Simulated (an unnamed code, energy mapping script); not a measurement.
# NaNiO2 in the alpha-NaFeO2 structure: energy mapping under PBE+U (6 eV), part 2 of 2

Wanted: the magnetic order of NaNiO2 in the alpha-NaFeO2 structure, its couplings and an estimate of its ordering temperature, by PBE+U (6 eV).

PBE with U = 6 eV on Ni d, ortho-atomic projectors; plane waves, U on orthogonalised atomic orbitals unless named otherwise, collinear spin, no spin–orbit coupling.

So far. Step 4 (Order 1: parallel, cell A of 8 atoms): The run ends ferromagnetic.

### Step 5. Compensated +− start in cell A (8 atoms)

This order reverses 4 of the 6 neighbours at 2.98 Å, counted for an average magnetic atom.

Contents of input.yaml:

```yaml
crystal:
  lattice:
    - [-1.489964915, 2.580694934, 0.0]
    - [-4.469894745, -2.580694934, 0.0]
    - [1.489964915, 0.860231645, 5.228260566]
  atoms:
    - { symbol: Na, position: [0.5, 0.5, 0.0] }
    - { symbol: Na, position: [0.0, 0.0, 0.0] }
    - { symbol: Ni, position: [0.5, 0.0, 0.5], spin: 2.0 }
    - { symbol: Ni, position: [0.0, 0.5, 0.5], spin: -2.0 }
    - { symbol: O, position: [0.5, 0.732318707, 0.696956121] }
    - { symbol: O, position: [0.0, 0.232318707, 0.696956121] }
    - { symbol: O, position: [0.5, 0.267681293, 0.303043879] }
    - { symbol: O, position: [0.0, 0.767681293, 0.303043879] }
magnetization:
  spin_polarized: true
kpoints:
  mp_grid: { grid: [9, 6, 5] }
hamiltonian:
  xc: pbe
  hubbard:
    sites:
      - { species: Ni, l: d, u_eff: 6.0 }
      - { site: 2, l: d, u_eff: 6.0, starting_ns: [{ spin: up, occupation_matrix: ni2_major }, { spin: down, occupation_matrix: ni2_minor }] }
      - { site: 3, l: d, u_eff: 6.0, starting_ns: [{ spin: up, occupation_matrix: ni2_minor }, { spin: down, occupation_matrix: ni2_major }] }
    projectors: ortho-atomic
    occupation_matrices:
      ni2_major:
        matrix:
          - [0.996, 0.0, 0.0, 0.0, 0.0]
          - [0.0, 0.939, 0.0, 0.0, 0.04]
          - [0.0, 0.0, 0.939, 0.04, 0.0]
          - [0.0, 0.0, 0.04, 0.967, 0.0]
          - [0.0, 0.04, 0.0, 0.0, 0.967]
      ni2_minor:
        matrix:
          - [0.997, 0.0, 0.0, 0.0, 0.0]
          - [0.0, 0.527, 0.0, 0.0, 0.369]
          - [0.0, 0.0, 0.527, 0.369, 0.0]
          - [0.0, 0.0, 0.369, 0.709, 0.0]
          - [0.0, 0.369, 0.0, 0.0, 0.709]
scf:
  occupations: { method: fermi_dirac, width: 0.05 }
output:
  eigenvalues: true
  write_density: true
  write_potential: true
  elf: true
  volumetric_format: npy
```

Launch:

```sh
$ dft run input.yaml --threads 4 --pin off --max-ram 8192MiB --backend cpu --events-out ev --progress --plain --runs-dir out
```

Numbers of over 12 decimals in the logs are rounded to 6 here.

What it wrote:

```text
[...]
Crystal: 8 atoms, lattice volume = 80.414 Å³
Basis set: ecut = 420 eV, 1583 PW (Γ)
Bands: 50, of which v1, the nominal top of the filled ones, is band 39 counted from 1 (38 counted from 0)
Symmetry: 4 space group operations
[...]
k-points: 80 of 270
[...]
Starting moments: Σ|m| = 4 μB on 2 of 8 sites
Starting magnetic order: antiferromagnet; a translation exchanges its spin sublattices: spin-degenerate at every k-point
[...]
SCF iter   1: F=—  HF=-16921.263209 eV  |F-HF|=—  |Δ(HF+E_count)|=         —  Δρ=1.42e-1 (↑1.42e-1 ↓1.42e-1)  dr2=3.53e1  dr2_m=3.52e0  M=0.000 μB ∫|m|=2.064 μB  β_m=0.30  ethr=3.10e-3  ⟨swp⟩=5.9  Hψ=13759  notcnv=0  defer=7
[...]
SCF iter  18: F=-16916.513904 eV  HF=-16916.513904 eV  |F-HF|=6.49e-8  |Δ(HF+E_count)|=   1.23e-7  Δρ=7.09e-6 (↑7.09e-6 ↓7.09e-6)  dr2=7.23e-8  dr2_m=6.18e-9  M=0.000 μB ∫|m|=3.301 μB  ethr=1.06e-10  ⟨swp⟩=1.0  Hψ=11111  notcnv=0
SCF 1 converged in 18 iterations: F = -16916.513904 eV  dr2 = 7.23e-8
[...]
SCF converged after 18 iterations
Magnetization: 0.0000 μB (39.0000 up, 39.0000 down)
Absolute magnetization: 3.3201 μB (∫|ρ↑−ρ↓|, with the PAW one-centre terms)
[...]
Per-site moments (μB) at R_I (Å): [(0.00249637, 0.964782), (-0.00249637, 0.964782), (1.336130, 0.827096), (-1.336130, 0.827096), (0.037794, 0.827096), (-0.037794, 0.827096), (0.037794, 0.827096), (-0.037794, 0.827096)]
Free energy (F): -16916.513904 eV
[...]
Internal energy: -16916.470689 eV  (E = F + TS)
E sigma→0 (E₀):  -16916.492296 eV
Entropy (-TS):   -0.043214 eV (-5.402 meV/atom)
Fermi energy:    8.821901 eV
[...]
--- Specified on-site occupations, and those of the state reported ---
  electrons in the specified blocks: 16.5540 specified, 16.5552 found
[...]
--- Band table (eV; the first three rows and the last of 160) ---
  k-point 0 ↑: bands = [... 35 lower, 7.6608, 7.7477, 7.7741, 9.0862, 9.3465, 12.1769, 12.2973, 13.1836, ... 7 higher]
  k-point 1 ↑: bands = [... 35 lower, 7.3799, 7.7255, 7.7477, 9.0477, 9.3548, 12.1661, 12.3010, 13.6757, ... 7 higher]
  k-point 2 ↑: bands = [... 35 lower, 6.9789, 7.6900, 7.7110, 8.9890, 9.3676, 12.1521, 12.3070, 14.7916, ... 7 higher]
  k-point 79 ↓: bands = [... 35 lower, 6.7040, 6.8619, 6.9760, 8.9208, 9.1507, 12.1801, 12.1959, 16.9465, ... 7 higher]
Occupation matrices written to <dir>
```

Elapsed: 9.8 s, on 4 threads of Arm Neoverse V2, shared host; peak memory 0.75 GiB.

Spin moment in the sphere by atom:

| atom | spin moment in the sphere (μB) |
| --- | --- |
| Na1 | 0.00 |
| Na2 | 0.00 |
| Ni3 | 1.34 |
| Ni4 | -1.34 |
| O5 | 0.04 |
| O6 | -0.04 |
| O7 | 0.04 |
| O8 | -0.04 |

The run ends antiferromagnetic, 47.20 meV a magnetic atom above the parallel order of its cell (energies taken at zero occupation width, not the printed F).

Spin density in the bc plane at fractional x = 0.000, with atoms of Na and Ni and O within 0.2 Å of it.

Ten even steps from '_' (-4.1 e/Å³) to '@' (0.1 e/Å³), each cell a mean:
```
@@@@@@@@@@@@@@@@@@@@@@@@@@@@
@@@@@@@@@@@@@@@@@@@@@@@@@@@@
@@@@@@@@@@@@@@@@@@@@@@@@@@@@
@@@@@@@@@@@@@@@@@@@@@@@@@@@@
@@@@@@@@@@@@@@@@@@@@@@@@@@@@
@@@@@@@@@@@@%%%%@@@@@@@@@@@@
@@@@@@@@@@@@==__##@@@@@@@@@@
@@@@@@@@@@@@**==##@@@@@@@@@@
@@@@@@@@@@@@@@@@@@@@@@@@@@@@
@@@@@@@@@@@@@@@@@@@@@@@@@@@@
@@@@@@@@@@@@@@@@@@@@@@@@@@@@
@@@@@@@@@@@@@@@@@@@@@@@@@@@@
@@@@@@@@@@@@@@@@@@@@@@@@@@@@
@@@@@@@@@@@@@@@@@@@@@@@@@@@@
```
Columns run along b (5.2 Å), rows up along c (5.5 Å). Atoms in or near the plane, at fractional coordinates: Na at (0.00, 0.00), Ni at (0.50, 0.50), O at (0.23, 0.70), O at (0.77, 0.30).

ELF in the bc plane at fractional x = 0.000, with atoms of Na and Ni and O within 0.2 Å of it. It is the smooth field of the valence electrons, not physical close to the nuclei.

Ten even steps from '_' (0.01) to '@' (0.85), each cell a mean:
```
++++....==--..________..**++
==..::##@@##==__________--++
__--%%@@@@@@++..____________
::##%%**%%@@==......________
==%%##++%%##..::::..________
::##@@@@##::::====::..______
..--++==::::++##++::..::::..
________..==++++::::**%%##==
..______..::--::::##%%%%@@**
..________......**@@++++@@**
______________::##@@%%@@%%--
::::__________::##@@@@%%--__
****--________..==****::..++
::**--____________..____++++
```
Columns run along b (5.2 Å), rows up along c (5.5 Å). Atoms in or near the plane, at fractional coordinates: Na at (0.00, 0.00), Ni at (0.50, 0.50), O at (0.23, 0.70), O at (0.77, 0.30).

### Step 6. The fit

Each energy difference is a sum of couplings weighted by the pairs that the order reverses. A few near shells are fitted to the differences by least squares. Energies are those extrapolated to zero occupation width, not the free energies F.

The orders that converged (zero: parallel moments in the same cell):

| order | atoms | energy (meV a magnetic atom) | moments (μB) | moments kept as typed | opposed neighbours at 2.98 Å |
| --- | --- | --- | --- | --- | --- |
| parallel | 8 | 0.00 | 1.33 | yes | 0 |
| compensated +− | 8 | 47.20 | 1.34 | yes | 4 |

The Heisenberg fit (each pair counts twice, positive J is ferromagnetic):

| pair | distance (Å) | neighbours | J (meV) |
| --- | --- | --- | --- |
| Ni–Ni | 2.98 | 6 | 5.90 |

These orders cannot tell some unfitted shells from fitted ones: the value at 2.98 Å holds J(2.98) + J(5.16) + J(5.50); other unfitted shells add to the values wholly or in part. No temperature is drawn.

Limits of this fit: one energy difference fixes this value, which holds the part of every shell that the order reverses.

### Step 7. Summary of results

```yaml
lowest_order_tried: parallel
largest_fitted_value_a_combination_of_shells_ni_ni_at_2p98_a: 5.90 meV
```

Of the orders tried, NaNiO2 in the alpha-NaFeO2 structure prefers parallel moments under PBE+U (6 eV). How the layers stack magnetically is not fixed by these couplings. Orders that were not tried, spirals among them, may lie lower. The largest fitted value is 5.9 meV, at 2.98 Å. It is a combination of shells that these orders cannot split, so neither its size nor its sign can be laid on that pair alone. The orders also reverse pairs at 5.16 and 5.50 Å, which are not fitted, so the fitted values hold their part too. No fitted order reverses the pairs at 5.96 Å, so their coupling is unknown and is set to zero in the model. 1 energy difference fixes 1 coupling with none to spare, so the fit tests nothing. In the fitted orders moments change by up to 0.48 % against the parallel run of the same cell, so their size stays put. Every order is gapless on its mesh at this level. In a metal exchange reaches farther, and a short model of fixed moments is less apt; where the compound is in fact an insulator, these couplings come from a wrongly metallic state. With a near shell that the orders cannot separate, no temperature is given. The cell was built from a prototype and relaxed; a distortion that needs a larger cell, or another structure that the compound may prefer, is not captured.

[Logs and program files are shortened in this print: banners, set-up blocks, solver, clock and traceback lines can be left out without a mark of their own.]

[Logs are printed without paths, hosts, clocks, repeated set-up lines and the standing remarks that a program may print on its own settings, such as how far it seeks lower states.]

[Hosts, paths, dates, database ids (printed as entryN), source tags and the programs' standing remarks are cut or masked in the printed files.]

[Where a cell is said to come from a database of computed structures, the database is the Materials Project.]
